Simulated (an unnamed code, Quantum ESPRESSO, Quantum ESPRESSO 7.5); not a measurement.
# Al2O2, 1 layer in a field-effect set-up

How rigid are the bands of Al2O2, 1 layer under field-effect doping?

Program: Quantum ESPRESSO 7.5. Level of theory: plane-wave DFT, PBE, GBRV ultrasoft pseudopotentials (geometry by the unnamed code with PAW datasets; geometry under PBE). Results are calculated unless marked as measured.

### 1. The structure

The cell holds 4 atoms: 2 O and 2 Al. Cell: a = 2.964 Å, b = 2.964 Å, c = 26.071 Å, α = 90.0°, β = 90.0°, γ = 120.0°. It derives from Al2O2. Vacuum lies along c.

### 2. Geometry from the unnamed code

The geometry comes first, from a plane-wave PAW code, so that the later runs on this slab share one structure.

input.yaml reads:

```yaml
crystal:
  lattice:
    - [2.964, 0.0, 0.0]
    - [-1.482, 2.5668992968, 0.0]
    - [0.0, 0.0, 26.0711426347]
  atoms:
    - { symbol: O, position: [0.3333333333, 0.6666666667, 0.4219224356] }
    - { symbol: Al, position: [0.0, 0.0, 0.4535885321] }
    - { symbol: Al, position: [0.0, 0.0, 0.5464114679] }
    - { symbol: O, position: [0.3333333333, 0.6666666667, 0.5780775644] }
kpoints:
  mp_grid: { grid: [12, 12, 1] }
hamiltonian:
  xc: pbe
scf:
  occupations: { method: fermi_dirac, width: 0.05 }
  convergence: { dr2_threshold: 1.0e-08 }
efield:
  axis: 3
  dipole_correction: true
  ramp_position: 0.97
  ramp_width: 0.04
relax:
  f_tol: 0.01
  cell: { fix: [c, alpha, beta] }
output:
  write_potential: true
  write_density: true
  volumetric_format: npy
```

Run with:

```bash
> dft run input.yaml --threads 2 --pin off --max-ram 4096MiB --backend cpu --events-out ev --progress --plain --runs-dir out
```

Numbers of over 12 decimals in the logs are rounded to 6 here.

What it wrote:

```text
Warning: relax.cell: scf.convergence.dr2_threshold = 1e-8 eV is looser than the 4e-10 eV advised for a relaxation that steers and ends on the stress (1e-10 eV for each atom of the cell: 4). What an SCF threshold leaves in a stress goes as its square root, and in the free energy as the threshold itself, and one threshold admits the most on a small cell: [figures from the program's tests cut] Set scf.convergence.dr2_threshold to 4e-10 eV or tighter. The threshold is an SCF's pass mark: one that does not reach it within its budget of iterations ends unconverged, or closes short of it on a stop that the run arms, and scf.convergence.dr2_threshold's page says what that costs each kind of run
Engine: dft, aarch64-unknown-linux-gnu
Pseudopotentials: kind: paw
Pseudopotential: O, paw, valence charge 6, recommended cutoff 420 eV (normal), O.paw
Pseudopotential: Al, paw, valence charge 3, recommended cutoff 420 eV (normal), Al.paw
Functional definition: PBE
  parameter kappa = 0.804
  parameter beta = 0.066725
  exchange = pbe_x(kappa = kappa, mu = beta*pi^2/3)
  correlation = pbe_c(beta = beta)
Crystal: 4 atoms, lattice volume = 198.357 Å³
Basis set: ecut = 420 eV, 3795 PW (Γ), exchange–correlation on 40×40×360 points (8 copies of the dense FFT grid, shifted against one another)
Bands: 13, of which v1, the nominal top of the filled ones, is band 9 counted from 1 (8 counted from 0)
Symmetry: 6 space group operations
k-points: 19 of 144 (time reversal used)
Non-local potential: O, projectors of the file, l = 0: 2, l = 1: 2, l = 2: 1
Non-local potential: Al, projectors of the file, l = 0: 2, l = 1: 2, l = 2: 1
PAW form: soft (Blöchl's): semilocal exchange-correlation on the pseudo side does not see the compensation charge
PAW one-centre angular grid: O, 110 points (default); XC on 64 Gauss nodes
PAW one-centre angular grid: Al, 110 points (default); XC on 64 Gauss nodes
Initial density: superposition of atomic densities (neutral atoms: chi_scale 0, normalization atom), corrected by the library's trained network
Initial wavefunctions: pseudopotential atomic-orbital guess
Functional: x = pbe(κ = 0.804, μ = 0.219515), c = pbe(β = 0.066725)
SCF iter   1: F=—  HF=-2213.426454 eV  |F-HF|=—  |Δ(HF+E_count)|=         —  Δρ=4.16e-3  dr2=3.44e-2  ethr=1.77e-3  p=-0.000 e·Å  D=-6.01e-7 V/Å  ΔV_dip=0.00 eV  dr2_dipole=1.81e-7  V_vac-E_F(+/−)=6.65/6.65 eV  ⟨swp⟩=10.2  Hψ=2131  notcnv=0
efield: sawtooth ramp at fractional position 0.9700 (set: `efield.ramp_position`, or a place that a band, a saddle search or an elastic batch's reference lends), width 0.0400; the density the first Hamiltonian is built on has a dipole p = -0.000 e·Å; the dipole correction subtracts the counter field D = -6.01e-7 V/Å, which shifts the + side's vacuum level by +0.00 eV against the − side's; the planar-averaged density in the ramp window peaks in size at 5.2e-7 e/Å³
preconditioner: auto → none  [insulator: Δε(μ)=1.576 eV  Ē_g=12.773 eV  σ=0.050 eV  W_gap=1.00  n_scr=14 (ndim 8)  ℏωp=11.2 eV  f_vac=0.715  D(μ)=0.00/eV (n_scr^D=0)  ε∞_Penn≈1.8]
SCF iter   2: F=—  HF=-2213.426792 eV  |F-HF|=—  |Δ(HF+E_count)|=   3.38e-4  Δρ=3.38e-3  dr2=2.87e-2  ethr=1.91e-4  p=-0.000 e·Å  D=-2.88e-4 V/Å  ΔV_dip=0.01 eV  dr2_dipole=1.56e-6  V_vac-E_F(+/−)=6.30/6.29 eV  ⟨swp⟩=3.6  Hψ=751  notcnv=0
SCF iter   3: F=—  HF=-2213.420930 eV  |F-HF|=—  |Δ(HF+E_count)|=   5.86e-3  Δρ=1.05e-3  dr2=1.31e-3  ethr=1.60e-4  p=0.000 e·Å  D=1.08e-4 V/Å  ΔV_dip=-0.00 eV  dr2_dipole=2.75e-7  V_vac-E_F(+/−)=6.42/6.42 eV  ⟨swp⟩=2.5  Hψ=445  notcnv=0
SCF iter   4: F=—  HF=-2213.422631 eV  |F-HF|=—  |Δ(HF+E_count)|=   1.70e-3  Δρ=1.56e-4  dr2=9.75e-5  ethr=7.28e-6  p=-0.001 e·Å  D=-5.50e-4 V/Å  ΔV_dip=0.01 eV  dr2_dipole=6.94e-6  V_vac-E_F(+/−)=6.34/6.32 eV  ⟨swp⟩=3.3  Hψ=544  notcnv=0
SCF iter   5: F=—  HF=-2213.422675 eV  |F-HF|=—  |Δ(HF+E_count)|=   4.39e-5  Δρ=1.04e-4  dr2=4.56e-5  ethr=5.42e-7  p=0.001 e·Å  D=5.11e-4 V/Å  ΔV_dip=-0.01 eV  dr2_dipole=5.59e-6  V_vac-E_F(+/−)=6.33/6.34 eV  ⟨swp⟩=2.7  Hψ=441  notcnv=0
SCF iter   6: F=—  HF=-2213.422685 eV  |F-HF|=—  |Δ(HF+E_count)|=   1.03e-5  Δρ=4.51e-5  dr2=3.69e-6  ethr=2.53e-7  p=-0.000 e·Å  D=-8.86e-5 V/Å  ΔV_dip=0.00 eV  dr2_dipole=1.70e-7  V_vac-E_F(+/−)=6.34/6.34 eV  ⟨swp⟩=1.8  Hψ=311  notcnv=0
SCF iter   7: F=—  HF=-2213.422710 eV  |F-HF|=—  |Δ(HF+E_count)|=   2.52e-5  Δρ=1.72e-5  dr2=6.23e-7  ethr=2.05e-8  p=-0.000 e·Å  D=-8.20e-6 V/Å  ΔV_dip=0.00 eV  dr2_dipole=2.85e-9  V_vac-E_F(+/−)=6.34/6.34 eV  ⟨swp⟩=2.4  Hψ=414  notcnv=0
SCF iter   8: F=—  HF=-2213.422712 eV  |F-HF|=—  |Δ(HF+E_count)|=   1.76e-6  Δρ=3.56e-6  dr2=2.77e-8  ethr=3.46e-9  p=-0.000 e·Å  D=-6.51e-6 V/Å  ΔV_dip=0.00 eV  dr2_dipole=5.15e-10  V_vac-E_F(+/−)=6.34/6.34 eV  ⟨swp⟩=2.3  Hψ=393  notcnv=0
SCF iter   9: F=-2213.422712 eV  HF=-2213.422712 eV  |F-HF|=5.56e-9  |Δ(HF+E_count)|=   5.30e-8  Δρ=9.20e-7  dr2=9.80e-10  ethr=5.56e-11  p=0.000 e·Å  D=2.39e-6 V/Å  ΔV_dip=-0.00 eV  dr2_dipole=7.61e-12  V_vac-E_F(+/−)=6.34/6.34 eV  ⟨swp⟩=10.1  Hψ=1722  notcnv=0
SCF 1 converged in 9 iterations: F = -2213.422712 eV  dr2 = 9.80e-10
  greatest PAW one-centre occupation: 0.864 electrons in one spin orbital (limit 2), on the O atom at site 3 (counted from 0), in its partial waves of l = 0
relax step   1: F+E_penalty+E_count = -2213.42271207 eV  Δ(F+E_penalty+E_count) = +0.000e0 eV  max|allowed force component| = 3.744e0 eV/Å  Δτ_max = 0.0000 Å  P = -1.100 GPa  Ω = 198.357 Å³  fix = [c, alpha, beta]  reactions: c +0.144 GPa  (9 SCF iters, accepted)
Crystal: 4 atoms, lattice volume = 207.034 Å³
Basis set: ecut = 420 eV, 3975 PW (Γ), exchange–correlation on 40×40×360 points (8 copies of the dense FFT grid, shifted against one another)
Initial density: handed on by an earlier stage of this run
Initial wavefunctions: those handed on with the density
iter 1 solved again at ethr=8.73e-4 eV; its pass at ethr=3.10e-3 eV (dr2=1.57e-1 eV) is discarded
SCF iter   1: F=—  HF=-2213.895169 eV  |F-HF|=—  |Δ(HF+E_count)|=         —  Δρ=5.28e-3  dr2=1.55e-1  ethr=8.73e-4  p=0.000 e·Å  D=3.65e-7 V/Å  ΔV_dip=-0.00 eV  dr2_dipole=2.21e-13  V_vac-E_F(+/−)=5.52/5.52 eV  ⟨swp⟩=1.4  Hψ=2193  notcnv=0
[...]
relax step   5: F+E_penalty+E_count = -2213.92612483 eV  Δ(F+E_penalty+E_count) = -4.425e-4 eV  max|allowed force component| = 1.244e-3 eV/Å  Δτ_max = 0.0019 Å  P = +0.003 GPa  Ω = 198.615 Å³  energy of the carried Pulay correction = -2.118e-4 eV  fix = [c, alpha, beta]  reactions: c -0.001 GPa  (7 SCF iters, accepted)
Initial wavefunctions: pseudopotential atomic-orbital guess (no wavefunctions were taken with the density)
iter 1 solved again at ethr=8.61e-7 eV; its pass at ethr=3.10e-3 eV (dr2=1.55e-4 eV) is discarded
SCF iter   1: F=—  HF=-2213.926166 eV  |F-HF|=—  |Δ(HF+E_count)|=         —  Δρ=1.36e-5  dr2=1.76e-8  ethr=8.61e-7  p=-0.000 e·Å  D=-2.25e-6 V/Å  ΔV_dip=0.00 eV  dr2_dipole=1.46e-11  V_vac-E_F(+/−)=4.27/4.27 eV  ⟨swp⟩=3.7  Hψ=2824  notcnv=0
efield: sawtooth ramp at fractional position 0.9700 (set: `efield.ramp_position`, or a place that a band, a saddle search or an elastic batch's reference lends), width 0.0400; the density the first Hamiltonian is built on has a dipole p = -0.000 e·Å; the dipole correction subtracts the counter field D = -2.25e-6 V/Å, which shifts the + side's vacuum level by +0.00 eV against the − side's; the planar-averaged density in the ramp window peaks in size at 2.8e-6 e/Å³
eigensolver tolerance schedule: the retry pair's looser diagonalisation over-reported the residual by 8814.89 of it (diagonalisation noise at an unbounded share of the residual, at the tolerance the schedule requests for it); recorded, not acted on — ethr = c·dr2/N_el stays at c = 1.0e-1
preconditioner: auto → none  [insulator: Δε(μ)=1.289 eV  Ē_g=13.446 eV  σ=0.050 eV  W_gap=1.00  n_scr=14 (ndim 8)  ℏωp=11.2 eV  f_vac=0.719  D(μ)=0.00/eV (n_scr^D=0)  ε∞_Penn≈1.7]
SCF iter   2: F=—  HF=-2213.926284 eV  |F-HF|=—  |Δ(HF+E_count)|=   1.18e-4  Δρ=6.74e-6  dr2=8.55e-9  ethr=5.56e-11  p=0.000 e·Å  D=3.27e-7 V/Å  ΔV_dip=-0.00 eV  dr2_dipole=3.16e-11  V_vac-E_F(+/−)=4.27/4.27 eV  ⟨swp⟩=12.6  Hψ=2437  notcnv=0
iter 3 met the thresholds in force, and the SCF goes on: an eigenvalue changes by 69.10 meV, over its tolerance of 3.16 meV (output.eigenvalues, Limitations)
SCF iter   3: F=-2213.926320 eV  HF=-2213.926305 eV  |F-HF|=1.50e-5  |Δ(HF+E_count)|=   2.17e-5  Δρ=3.56e-6  dr2=2.99e-9  ethr=4.75e-11  p=-0.000 e·Å  D=-3.30e-6 V/Å  ΔV_dip=0.00 eV  dr2_dipole=8.43e-11  V_vac-E_F(+/−)=4.27/4.27 eV  ⟨swp⟩=8.6  Hψ=1846  notcnv=0
iter 4 met the thresholds in force, and the SCF goes on: an eigenvalue changes by 19.89 meV, over its tolerance of 3.16 meV (output.eigenvalues, Limitations)
SCF iter   4: F=-2213.926320 eV  HF=-2213.926318 eV  |F-HF|=2.15e-6  |Δ(HF+E_count)|=   1.29e-5  Δρ=9.04e-7  dr2=1.01e-9  ethr=1.66e-11  p=0.000 e·Å  D=1.91e-6 V/Å  ΔV_dip=-0.00 eV  dr2_dipole=1.55e-10  V_vac-E_F(+/−)=4.27/4.27 eV  ⟨swp⟩=8.7  Hψ=1816  notcnv=0
Mixer restart at iter 4: flushing history
SCF iter   5: F=-2213.926320 eV  HF=-2213.926320 eV  |F-HF|=2.22e-8  |Δ(HF+E_count)|=   2.15e-6  Δρ=1.85e-6  dr2=1.97e-8  ethr=5.62e-12  p=-0.000 e·Å  D=-1.49e-5 V/Å  ΔV_dip=0.00 eV  dr2_dipole=3.30e-9  V_vac-E_F(+/−)=4.27/4.27 eV  ⟨swp⟩=3.0  Hψ=491  notcnv=0  κ⁻¹=1.0e0(r=1)
SCF iter   6: F=-2213.926320 eV  HF=-2213.926320 eV  |F-HF|=2.18e-11  |Δ(HF+E_count)|=   3.95e-9  Δρ=1.00e-7  dr2=2.29e-11  ethr=5.62e-12  p=-0.000 e·Å  D=-8.47e-7 V/Å  ΔV_dip=0.00 eV  dr2_dipole=8.62e-13  V_vac-E_F(+/−)=4.27/4.27 eV  ⟨swp⟩=7.9  Hψ=1741  notcnv=0
SCF 6 converged in 6 iterations: F = -2213.926320 eV  dr2 = 2.29e-11
relax step   6: F+E_penalty+E_count = -2213.92632039 eV  Δ(F+E_penalty+E_count) = -1.956e-4 eV  max|allowed force component| = 1.269e-3 eV/Å  Δτ_max = 0.0000 Å  P = +0.002 GPa  Ω = 198.615 Å³  fix = [c, alpha, beta]  reactions: c +0.004 GPa  stress off target by 4.65e-4 GPa on what of the cell is left free  SCF on the basis re-selected at this cell (its energy is not comparable with the rows above)  (6 SCF iters)
basis re-selected at this cell: Δ(F+E_penalty+E_count) = -1.956e-4 eV, ΔP = -0.001 GPa vs the last step (what re-selecting the basis moved, of the pressure what is left beyond the Pulay correction that the steps carried, after the strain that the cell walked since its last selection, with what the two solves' SCF thresholds leave and, on support functions, any second-order correction that the steps lacked; it is no m [...]
WARN: The output density's exchange-correlation potential varies sharply where the density is thin. Do not read a vacuum level from v_tot or v_xc, or from such a field of the output density. On a cell that repeats whose density bears no net charge and no dipole along the vacuum's axis use v_es (v_loc + v_h of the components); under efield.dipole_correction with no amplitude use v_es + v_field, which holds any externa [...]
SCF converged after 6 iterations
an eigenvalue changed by more than its tolerance at an iteration that met the thresholds in force, so the SCF went on 2 times, its first undamped step at iteration 4: the last check found none over its tolerance
Free energy (F): -2213.926320 eV
Harris-Foulkes:  -2213.926320 eV  (|F-HF|=2.18e-11)
Internal energy: -2213.926320 eV  (E = F + TS)
E sigma→0 (E₀):  -2213.926320 eV
Entropy (-TS):   -0.000000 eV (-0.000 meV/atom)
Fermi energy:    -1.305254 eV
Dipole field:    D = -0.000002 V/Å  (p = -0.000002 e·Å, saw-weighted, corrected)
Work function:   Φ+ = 4.2737 eV   Φ− = 4.2736 eV
Levels:          The Fermi level and band energies are counted from a zero that moves with the ramp; work functions are not
--- Per-component energies (eV) ---
  E_band       = -187.509449
  E_kinetic    = 403.028020
  E_local      = -10470.854754  (includes V_loc(G=0)·N_el)
  E_nonlocal   = 115.805791
  E_hartree    = 5046.245283
  E_xc         = -228.541777
  E_vxc        = -248.137690  (∫ρ·V_xc dr)
  E_paw        = -1251.881387  (= ΣΔE_a)
  E_vpaw       = -79.846150  (= ΣTr[D̂ρ^β])
  E_aug_tail   = 0.004991  (compensation charges beyond the density's cutoff)
  E_efield     = 0.000000  (sawtooth field / dipole correction)
  E_vefield    = 0.000010  (∫n·V_field dr)
  E_ewald      = 4172.267513
  E_smearing   = -0.000000  (= −TS)
  E_closure    = -0.000000  (closes the sum)
  Σ components = -2213.926320   (vs F -2213.926320, Δ=0.00e0)
--- Forces (eV/Å), atoms counted from 1 ---
  atom   1  O      0.00000000    -0.00000000    -0.00126868
  atom   2  Al     0.00000000     0.00000000    -0.00044956
  atom   3  Al     0.00000000     0.00000000     0.00045191
  atom   4  O      0.00000000    -0.00000000     0.00126670
  max |Σ_I F_I| component: 3.86e-7 eV/Å
--- Stress (GPa, compression-positive) ---
        0.000465       0.000000       0.000000
        0.000000       0.000465       0.000000
        0.000000       0.000000       0.004234
  P = ⅓ Tr σ = 0.0017 GPa (0.017 kbar)
--- Band table (eV; the first three rows and the last of 19) ---
  k-point 0: bands = [... 5 lower, -6.4996, -6.4794, -6.4794, -4.3590, -0.2677, 1.8921, 2.7720, 2.9475]
  k-point 1: bands = [... 5 lower, -6.7927, -6.5482, -6.5267, -4.1960, 0.0671, 2.0855, 2.9118, 3.1193]
  k-point 2: bands = [... 5 lower, -7.0727, -6.6776, -6.6530, -3.8789, 0.8586, 2.5599, 3.3015, 3.6078]
  k-point 18: bands = [... 5 lower, -8.9652, -6.5020, -6.0567, -1.9390, -0.4440, 2.4637, 3.8497, 6.3238]
--- Relaxed structure (5 steps of the walk, 5 accepted, 1 SCFs on fresh bases) ---
  F+E_penalty+E_count = -2213.92632039 eV   max|allowed force component| = 1.269e-3 eV/Å   (the final SCF, on the basis selected at the relaxed cell)
  cell:  # Å, volume = 198.6145 Å³
    - [2.965925, 0.0, 0]
    - [-1.482962, 2.568566, 0]
    - [0, 0, 26.0711426347]
  atoms:
    - { symbol: O, position: [0.333333, 0.666667, 0.424305] }
    - { symbol: Al, position: [0, -3.700743415524895e-17, 0.449719] }
    - { symbol: Al, position: [0, -3.7007434155248937e-17, 0.550281] }
    - { symbol: O, position: [0.333333, 0.666667, 0.575695] }
```

Elapsed: 17 s, on 2 threads of Arm Neoverse V1, shared host; peak memory 0.38 GiB.

Relaxation path:

```csv
step,energy less that of the first step (eV),largest force component (eV/Å),pressure (GPa),volume (Å³)
1,0.0000,3.7443,-1.10,198.36
2,-0.4187,0.6760,-1.77,207.03
3,-0.4846,0.2169,-0.85,202.69
4,-0.5030,0.0408,-0.09,198.93
5,-0.5034,0.0012,0.00,198.61
6*,-0.5036,0.0013,0.00,198.61
```

Relaxation steps marked * repeat the geometry before them on a plane-wave basis chosen anew for their cell, so energy and pressure can jump there.

Forces are held to the 6 operations that the run works with; a distortion that breaks them can't arise in this run.

```csv
cell as run,before,after,change
a (Å),2.964,2.966,+0.1 %
b (Å),2.964,2.966,+0.1 %
```

The atoms that moved most (Å, along periodic axes as changes of fractional coordinates times the final cell, across vacuum about the mean position):

```csv
atom,dx,dy,dz,length
Al2,0.000,0.000,-0.101,0.101
Al3,0.000,0.000,0.101,0.101
O1,0.000,0.000,0.062,0.062
O4,0.000,0.000,-0.062,0.062
```

The relaxed structure:

```xyz
4
Lattice="2.9659 0.0000 0.0000 -1.4830 2.5686 0.0000 0.0000 0.0000 26.0711" Properties=species:S:1:pos:R:3
O     0.0000    1.7124   11.0621
Al    0.0000    0.0000   11.7247
Al    0.0000    0.0000   14.3464
O     0.0000    1.7124   15.0090
```

This step gave:

* free energy: -2213.9263 eV
* Fermi energy: -1.305 eV
* gap by band count: 1.289 eV
* symmetry operations: 6
* dipole along the normal: -2.31e-6 e·Å
* vacuum level at the upper face over a Fermi level inside the gap: 4.274 eV
* vacuum level at the lower face over a Fermi level inside the gap: 4.274 eV

(Continued in part 2 of 7.)

[Logs are printed without paths, hosts, clocks, repeated set-up lines and the standing remarks that a program may print on its own settings, such as how far it seeks lower states.]

[Hosts, paths, dates, database ids (printed as entryN), source tags and the programs' standing remarks are cut or masked in the printed files.]

[Maps of the electrostatic potential energy from the unnamed code leave out the sawtooth potential of an applied field or a dipole correction, so their vacuum need not be flat; planar profiles and work functions include it.]
